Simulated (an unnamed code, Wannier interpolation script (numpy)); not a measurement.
## Spin Hall response of 1T ReSe2 monolayer

Aim: the intrinsic spin Hall conductivity of 1T ReSe2 monolayer and its change with filling.

Program: the unnamed code. Level of theory: PBE, plane waves, spinors with spin–orbit coupling; Wannier interpolation. Results are calculated unless marked as measured.

## 1. The structure

The cell holds 3 atoms: 1 Re and 2 Se. Its edges and angles: a = 3.718 Å, b = 3.718 Å, c = 16.130 Å, α = 90.0°, β = 90.0°, γ = 120.0°. own sheet built from covalent radii, 13 A of vacuum; start for a relaxation. Vacuum lies along c.

 

## 2. Coarse relaxation

The built sheet is only a guess, so atoms and in-plane cell are relaxed first, cheaply: no spin–orbit coupling and a coarse mesh. The height of the cell is held.

Input file input.yaml:

```yaml
crystal:
  lattice:
    - [3.71812, 0.0, 0.0]
    - [-1.85906, 3.219986, 0.0]
    - [0.0, 0.0, 16.13]
  atoms:
    - { symbol: Re, position: [0.0, 0.0, 0.5], spin: 2.0 }
    - { symbol: Se, position: [0.33333333, 0.66666667, 0.59694313] }
    - { symbol: Se, position: [0.66666667, 0.33333333, 0.40305687] }
magnetization:
  spin_polarized: true
kpoints:
  mp_grid: { grid: [5, 5, 1] }
scf:
  occupations: { method: fermi_dirac, width: 0.05 }
  max_iter: 100
hamiltonian:
  xc: pbe
relax:
  adjacent_minimum: "off"
  f_tol: 0.05
  max_steps: 40
  cell: { fix: [c, alpha, beta] }
```

Run with:

```sh
$ dft run input.yaml --threads 4 --pin off --max-ram 10240MiB --backend cpu --events-out ev --progress --plain --runs-dir out
```

Numbers of over 12 decimals in the logs are rounded to 6 here.

The log of the run:

```text
Engine: dft, aarch64-unknown-linux-gnu
Pseudopotentials: kind: paw
Pseudopotential: Re, paw, valence charge 15, recommended cutoff 420 eV (normal), Re.paw
Pseudopotential: Se, paw, valence charge 16, recommended cutoff 420 eV (normal), Se.paw
Functional definition: PBE
  parameter kappa = 0.804
  parameter beta = 0.066725
[...]
F+E_penalty+E_count = -21806.42657327 eV   max|allowed force component| = 1.372e-3 eV/Å   (the final SCF, on the basis selected at the relaxed cell)
  cell:  # Å, volume = 141.1991 Å³
    - [3.179315, 0.0, 0]
    - [-1.589657, 2.753367, 0]
    - [0, 0, 16.13]
  atoms:
    - { symbol: Re, position: [0, 0, 0.500000] }
    - { symbol: Se, position: [0.333333, 0.666667, 0.610141] }
    - { symbol: Se, position: [0.666667, 0.333333, 0.389859] }
[key lines of the parts left out:]
SCF converged after 9 iterations
Magnetization: 0.0000 μB (23.5000 up, 23.5000 down)
Free energy (F): -21806.426573 eV
Fermi energy:    3.510197 eV
P = ⅓ Tr σ = -0.0043 GPa (-0.043 kbar)
```

Elapsed: 13 s, on 4 threads of Arm Neoverse V1, shared host; peak memory 0.51 GiB; 46 s of CPU time.

Step by step:

| step | energy less that of the first step (eV) | largest force component (eV/Å) | pressure (GPa) | volume (Å³) |
| --- | --- | --- | --- | --- |
| 1 | 0.0000 | 1.4281 | -3.76 | 193.11 |
| 2 | -0.2630 | 0.9655 | 0.81 | 185.91 |
| 3 | -0.3440 | 0.5827 | 0.03 | 183.78 |
| 4 | -0.4979 | 0.1189 | -0.77 | 165.84 |
| 5 | -0.5899 | 0.4135 | -0.55 | 156.83 |
| 6 | -0.7626 | 0.2666 | -0.48 | 140.31 |
| 7 | -0.7666 | 0.0884 | 0.03 | 142.20 |
| 8 | -0.7679 | 0.0084 | 0.08 | 140.67 |
| 9 | -0.7681 | 0.0004 | 0.00 | 141.20 |
| 10* | -0.7648 | 0.0014 | 0.00 | 141.20 |

Relaxation steps marked * repeat the geometry before them on a plane-wave basis chosen anew for their cell, so energy and pressure can jump there.

Forces are held to the 12 operations that the run works with; a distortion that breaks them can't arise in this run.

| cell as run | before | after | change |
| --- | --- | --- | --- |
| a (Å) | 3.718 | 3.179 | -14.5 % |
| b (Å) | 3.718 | 3.179 | -14.5 % |

The atoms that moved most (Å, along periodic axes as changes of fractional coordinates times the final cell, across vacuum about the mean position):

| atom | dx | dy | dz | length |
| --- | --- | --- | --- | --- |
| Se3 | 0.000 | 0.000 | -0.213 | 0.213 |
| Se2 | 0.000 | 0.000 | 0.213 | 0.213 |

The relaxed structure:

```cif
data_structure
_symmetry_space_group_name_H-M 'P 1'
_symmetry_Int_Tables_number 1
_cell_length_a 3.1793
_cell_length_b 3.1793
_cell_length_c 16.1300
_cell_angle_alpha 90.000
_cell_angle_beta 90.000
_cell_angle_gamma 120.000
_cell_volume 141.20
loop_
_atom_site_label
_atom_site_type_symbol
_atom_site_fract_x
_atom_site_fract_y
_atom_site_fract_z
_atom_site_occupancy
Re1 Re 0.00000 0.00000 0.50000 1
Se2 Se 0.33333 0.66667 0.61014 1
Se3 Se 0.66667 0.33333 0.38986 1
```

## 3. Relaxation

A finer mesh and a tighter force limit carry the relaxation on; a new start also renews the basis for the changed cell.

input.yaml, the sections that differ from step 2:

```yaml
crystal:
  lattice:
    - [3.1793146282, 0.0, 0.0]
    - [-1.5896573141, 2.7533672346, 0.0]
    - [0.0, 0.0, 16.13]
  atoms:
    - { symbol: Re, position: [0.0, 0.0, 0.5], spin: 2.0 }
    - { symbol: Se, position: [0.3333333333, 0.6666666667, 0.6101409506] }
    - { symbol: Se, position: [0.6666666667, 0.3333333333, 0.3898590494] }
kpoints:
  mp_grid: { grid: [9, 9, 1] }
relax:
  adjacent_minimum: "off"
  f_tol: 0.01
  max_steps: 60
  cell: { fix: [c, alpha, beta] }
# magnetization, scf, hamiltonian: as in step 2
```

The log of the run:

```text
[...]
Crystal: 3 atoms, lattice volume = 141.199 Å³
Basis set: ecut = 420 eV, 2777 PW (Γ), exchange–correlation on 48×48×216 points (8 copies of the dense FFT grid, shifted against one another)
Bands: 30, of which v1, the nominal top of the filled ones, is band 24 counted from 1 (23 counted from 0)
Symmetry: 12 space group operations
[...]
P = ⅓ Tr σ = -0.0057 GPa (-0.057 kbar)
--- Relaxed structure (2 steps of the walk, 2 accepted, 1 SCFs on fresh bases) ---
[...]
cell:  # Å, volume = 141.6063 Å³
    - [3.183895, 0.0, 0]
    - [-1.591947, 2.757334, 0]
    - [0, 0, 16.13]
  atoms:
    - { symbol: Re, position: [0, 0, 0.500000] }
    - { symbol: Se, position: [0.333333, 0.666667, 0.609968] }
    - { symbol: Se, position: [0.666667, 0.333333, 0.390032] }
[key lines of the parts left out:]
SCF converged after 7 iterations
Magnetization: -0.0000 μB (23.5000 up, 23.5000 down)
Free energy (F): -21806.295125 eV
Fermi energy:    3.309504 eV
```

The job ended after 7 s (4 threads; peak memory 0.51 GiB).

Relaxation path:

| step | energy less that of the first step (eV) | largest force component (eV/Å) | pressure (GPa) | volume (Å³) |
| --- | --- | --- | --- | --- |
| 1 | 0.0000 | 0.0043 | 0.03 | 141.20 |
| 2 | 0.0000 | 0.0009 | -0.01 | 141.61 |
| 3* | -0.0001 | 0.0009 | -0.01 | 141.61 |

Relaxation steps marked * repeat the geometry before them on a plane-wave basis chosen anew for their cell, so energy and pressure can jump there.

The run keeps the 12 symmetry operations that it works with, so distortions that break them were not tested.

| cell as run | before | after | change |
| --- | --- | --- | --- |
| a (Å) | 3.179 | 3.184 | +0.1 % |
| b (Å) | 3.179 | 3.184 | +0.1 % |

The relaxed structure:

```xyz
3
Lattice="3.1839 0.0000 0.0000 -1.5919 2.7573 0.0000 0.0000 0.0000 16.1300" Properties=species:S:1:pos:R:3
Re    0.0000    0.0000    8.0650
Se    0.0000    1.8382    9.8388
Se    1.5919    0.9191    6.2912
```

The relaxations use PAW potentials, the runs below norm-conserving ones.

## 4. The state with spin–orbit coupling

Anomalous and spin Hall currents need spin–orbit coupling here, so the states are spinors from the start. The run fixes the density and the energy scale for the windows of the Wannier step. With the coupling on, the direction of the moments lowers the symmetry and decides which components may be finite. A path through the zone is solved too, as a test for the model.

Starting order: parallel moments, majority spin along (0.00, 0.00, 1.00).

Input file input.yaml:

```yaml
crystal:
  lattice:
    - [3.1838949215, 0.0, 0.0]
    - [-1.5919474608, 2.757333885, 0.0]
    - [0.0, 0.0, 16.13]
  atoms:
    - { symbol: Re, position: [0.0, 0.0, 0.5], spin: 2.0, spin_axis: [0.0, 0.0, 1.0] }
    - { symbol: Se, position: [0.3333333333, 0.6666666667, 0.6099681324] }
    - { symbol: Se, position: [0.6666666667, 0.3333333333, 0.3900318676] }
kpoints:
  mp_grid: { grid: [8, 8, 1] }
  band_path:
    path:
      - [0.0, 0.0, 0.0]
      - [0.5, 0.0, 0.0]
      - [0.3333333333, 0.3333333333, 0.0]
      - [0.0, 0.0, 0.0]
    npoints: 15
scf:
  occupations: { method: fermi_dirac, width: 0.05 }
  n_extra_bands: 11
  max_iter: 120
hamiltonian:
  xc: pbe
  pseudopotentials: { kind: nc_fr }
magnetization:
  noncollinear: true
  spin_orbit: true
basis:
  ecutwfc: 940.0
output:
  write_bands: true
  eigenvalues: true
checkpoint:
  write: ck
```

The log of the run:

```text
Warning: basis.ecutwfc = 940 eV is below the records' recommended 1170.089609 eV, and the density's cutoff is lower with it unless basis.ecutrho_ratio is high enough to keep the records' density cutoff: compare with a run at a higher cutoff
[...]
Crystal: 3 atoms, lattice volume = 141.606 Å³
Basis set: ecut = 940 eV, 9171 PW (Γ)
Bands: 58, of which v1, the nominal top of the filled ones, is band 47 counted from 1 (46 counted from 0)
Symmetry: 6 space group operations + 6 with time reversal
[...]
k-points: 10 of 64 (time reversal used)
Projection manifold: j_resolved (fully-relativistic pseudo-atomic orbitals)
[...]
Starting moments: Σ|m| = 2 μB on 1 of 3 sites
[...]
SCF iter   7: F=—  HF=-8962.859435 eV  |F-HF|=—  |Δ(HF+E_count)|=   1.27e-2  Δρ=1.14e-2  dr2=4.89e-5  dr2_m=4.18e-2  ethr=1.17e-6  |M|=1.66e-1 ∫|m|=1.90e-1 μB  |m|>n=7.1e-4 m-floor=1.6e-3 τ_xc=5.3e-4 mc-row=1.6e-3 uncertified=17182  β_m=0.30  ⟨swp⟩=3.1  Hψ=983  notcnv=0  defer=34
[...]
spin-set hold released at iteration 7 (site moments contracting): the magnetisation degrees of freedom join the quasi-Newton model from the next iteration; the mixer history was flushed
SCF iter   8: F=—  HF=-8962.867797 eV  |F-HF|=—  |Δ(HF+E_count)|=   8.36e-3  Δρ=8.77e-3  dr2=3.27e-5  dr2_m=2.50e-2  ethr=1.04e-7  |M|=1.41e-1 ∫|m|=1.60e-1 μB  |m|>n=4.3e-4 m-floor=4.4e-4 τ_xc=4.6e-4 mc-row=4.4e-4 uncertified=14494  β_m=0.64  ⟨swp⟩=3.1  Hψ=1225  notcnv=0  defer=34
[...]
SCF iter  17: F=-8962.882610 eV  HF=-8962.882610 eV  |F-HF|=4.37e-11  |Δ(HF+E_count)|=  3.53e-10  Δρ=1.76e-7  dr2=5.54e-11  dr2_m=8.97e-12  ethr=1.50e-12  |M|=5.09e-6 ∫|m|=6.43e-6 μB  |m|>n=0.0e0 m-floor=0.0e0 τ_xc=9.1e-11 mc-row=0.0e0  ⟨swp⟩=3.9  Hψ=1645  notcnv=0
[...]
SCF 1 converged in 17 iterations: F = -8962.882610 eV  dr2 = 5.54e-11
NSCF: frozen V_eff on 46 k-points
SCF converged after 17 iterations
Magnetization: |M| = 0.0000 μB,  M = (+0.0000, -0.0000, +0.0000) μB
Absolute magnetization: 0.0000 μB (∫|m|)
  site 0: m = (+0.0000, -0.0000, +0.0000) μB, |m| = 0.0000 μB  (R = 1.05 Å)
  site 1: m = (+0.0000, -0.0000, +0.0000) μB, |m| = 0.0000 μB  (R = 1.05 Å)
  site 2: m = (-0.0000, +0.0000, +0.0000) μB, |m| = 0.0000 μB  (R = 1.05 Å)
Free energy (F): -8962.882610 eV
[...]
Internal energy: -8962.863384 eV  (E = F + TS)
E sigma→0 (E₀):  -8962.872997 eV
Entropy (-TS):   -0.019226 eV (-6.409 meV/atom)
Fermi energy:    3.474554 eV
[...]
--- Band table (eV; the first three rows and the last of 10) ---
  k-point 0: bands = [... 43 lower, 2.1871, 2.2194, 2.2194, 3.9634, 3.9634, 4.3658, 4.3658, 6.4699, ... 7 higher]
  k-point 1: bands = [... 43 lower, 1.6912, 1.8568, 1.8568, 3.5088, 3.5088, 4.3372, 4.3372, 5.5599, ... 7 higher]
  k-point 2: bands = [... 43 lower, 1.1598, 1.6889, 1.6889, 3.2355, 3.2355, 4.2492, 4.2493, 5.2131, ... 7 higher]
  k-point 9: bands = [... 43 lower, -0.3378, 2.5843, 2.5843, 3.5096, 3.5096, 4.1481, 4.1481, 5.5092, ... 7 higher]
```

Wall time 91 s (4 threads); peak memory 2 GiB.

This step gave:

* Fermi energy: 3.475 eV
* magnetization: 0 μB

The spin moment about the atom, smooth weight 0.5 Å wide vanishes on all atoms.

The moments are lost.

The cutoff lies under the one recommended for these potentials, to save time; total energies need not be converged at it.

## 5. Topological invariants

The run restarts from the converged density, follows the filled states over planes of the zone, and reads parities where the symmetry of the state allows it.

input.yaml, the sections that differ from step 4:

```yaml
kpoints:
  mp_grid: { grid: [8, 8, 1] }
checkpoint:
  read: ck
output:
  topological_invariants: true
# crystal, scf, hamiltonian, magnetization, basis: as in step 4
```

The log of the run:

```text
[...]
Crystal: 3 atoms, lattice volume = 141.606 Å³
Basis set: ecut = 940 eV, 9171 PW (Γ)
Bands: 58, of which v1, the nominal top of the filled ones, is band 47 counted from 1 (46 counted from 0)
Symmetry: 6 space group operations + 6 with time reversal
[...]
k-points: 10 of 64 (time reversal used)
[...]
smallest direct gap kept (no minimum is searched for): 1.63e-6 eV, known to 2.4e-4 eV, at k = (0.2500, 0.2500, 0.0000) in reciprocal vectors
  plane       C
  k3 = 0      –   in a cell that reaches it, or an image of one, bands 47 and 48 are not found separated: smallest gap kept 1.63e-6 eV, known to 2.4e-4 eV, at k = (0.2500, 0.2500, 0.0000) in reciprocal vectors
[key lines of the parts left out:]
Converged-ψ floor refinement (derivative, response, wavefunction or occupation consumer): ⟨swp⟩=7.9  Hψ=2398  notcnv=0
SCF converged after 3 iterations
Magnetization: |M| = 0.0000 μB,  M = (+0.0000, -0.0000, +0.0000) μB
Free energy (F): -8962.882610 eV
Fermi energy:    3.474531 eV
```

It took 23 s on 4 threads; peak memory 1.8 GiB; 88 s of CPU time.

Planes of the zone:

| normal | place | result |
| --- | --- | --- |
| b3 | centre | bands touch or are unresolved |

With an odd number of electrons, Kramers partners tie the last filled band to the next, so the system conducts and no index is defined.

[end of part 1 of 2]

[Logs and program files are shortened in this print: banners, set-up blocks, solver, clock and traceback lines can be left out without a mark of their own.]

[Logs are printed without paths, hosts, clocks, repeated set-up lines and the standing remarks that a program may print on its own settings, such as how far it seeks lower states.]

[Hosts, paths, dates, database ids (printed as entryN), source tags and the programs' standing remarks are cut or masked in the printed files.]

[Where a cell is said to come from a database of computed structures, the database is the Materials Project.]

[Lattice constants of own cells that a recipe calls measured were typed without a cited source.]
